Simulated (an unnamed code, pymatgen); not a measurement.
## What cell gives these lines?

A single-phase powder gives the lines below with Cu Kα (mean) X-rays, λ = 1.54184 Å. Its formula is BaSr2P2.

Simulated with pymatgen: kinematic powder X-ray diffraction, neutral independent atoms without anomalous dispersion, Lorentz-polarisation factor of an unpolarised beam without monochromator; isotropic B of 0.31 Å² (Ba), 0.48 Å² (Sr) and 0.62 Å² (P). In this Laue class inequivalent planes fall at the same angle; a line is named by one strong member, which may differ between radiations. Listed are lines of intensity 1 or more between 0° and 70°.

```
2θ (°)      I
11.144    1.9
23.388  100.0
30.541   76.9
33.870   14.2
35.897   57.9
39.915    8.4
43.288   19.1
47.829   20.8
50.180   26.7
50.580   12.1
54.755    3.1
57.453   16.1
61.222   19.1
62.270    8.8
63.572    5.9
64.518    9.5
67.223    3.3
```

**Task.** Index the lines, give the cell and say what the absences tell of the space group.

A cell with hexagonal axes accounts for every line: 1/d² = 4(h² + hk + k²)/(3a²) + l²/c². Least squares over the listed lines gives 4/(3a²) = 0.053261 and 1/c² = 0.015863 Å⁻².

| 2θ (°) | 1/d² obs | hkl | 1/d² calc |
| --- | --- | --- | --- |
| 11.144 | 0.01586 | 001 | 0.01586 |
| 23.388 | 0.06912 | 101 | 0.06912 |
| 30.541 | 0.11672 | 012 | 0.11671 |
| 33.870 | 0.14277 | 003 | 0.14277 |
| 35.897 | 0.15979 | 110 | 0.15978 |
| 39.915 | 0.19603 | 103 | 0.19603 |
| 43.288 | 0.22890 | 021 | 0.22891 |
| 47.829 | 0.27650 | 202 | 0.27650 |
| 50.180 | 0.30255 | 113 | 0.30255 |
| 50.580 | 0.30707 | 104 | 0.30707 |
| 54.755 | 0.35581 | 023 | 0.35581 |
| 57.453 | 0.38869 | 211 | 0.38869 |
| 61.222 | 0.43628 | 122 | 0.43628 |
| 62.270 | 0.44984 | 015 | 0.44984 |
| 63.572 | 0.46686 | 024 | 0.46685 |
| 64.518 | 0.47935 | 300 | 0.47935 |
| 67.223 | 0.51560 | 213 | 0.51560 |

Cell: a = 5.0034 Å, c = 7.9397 Å; volume 172.1 Å³.

In the true structure no condition holds for general hkl: the lattice is primitive. The space group sets no further condition on zones or rows. Absences alone leave P3, P-3, P312, P321, P3m1, P31m, P-31m, P-3m1, P6, P-6, P6/m, P622, P6mm, P-6m2, P-62m and P6/mmm; intensities must choose among them.

In the model, 1 formula unit of BaSr2P2 fills the cell, 34.4 Å³ a site, density 3.61 g/cm³.

Structure used (BaSr₂P₂, P-3m1 (no. 164)):

| site | atom | x | y | z |
| --- | --- | --- | --- | --- |
| 1a | Ba | 0 | 0 | 0 |
| 2d | Sr | 1/3 | 2/3 | 0.6482 |
| 2d | P | 1/3 | 2/3 | 0.2446 |

A made-up structure: cell and coordinates come from a PBE relaxation of a made-up starting structure.

What the underlying runs cost (BaSr2P2), all on 4 threads of Arm Neoverse V2, shared host:

| program | run | level | atoms | k-mesh | cutoff | wall time |
| --- | --- | --- | --- | --- | --- | --- |
| pymatgen | X-ray powder pattern | – | – | – | – | 1.2 s |
| unnamed code | cell relaxation | PBE | 5 | 6×6×3 | 420 eV | 8.5 s |

[Logs are printed without paths, hosts, clocks, repeated set-up lines and the standing remarks that a program may print on its own settings, such as how far it seeks lower states.]

[A formula made up here can match a known compound.]
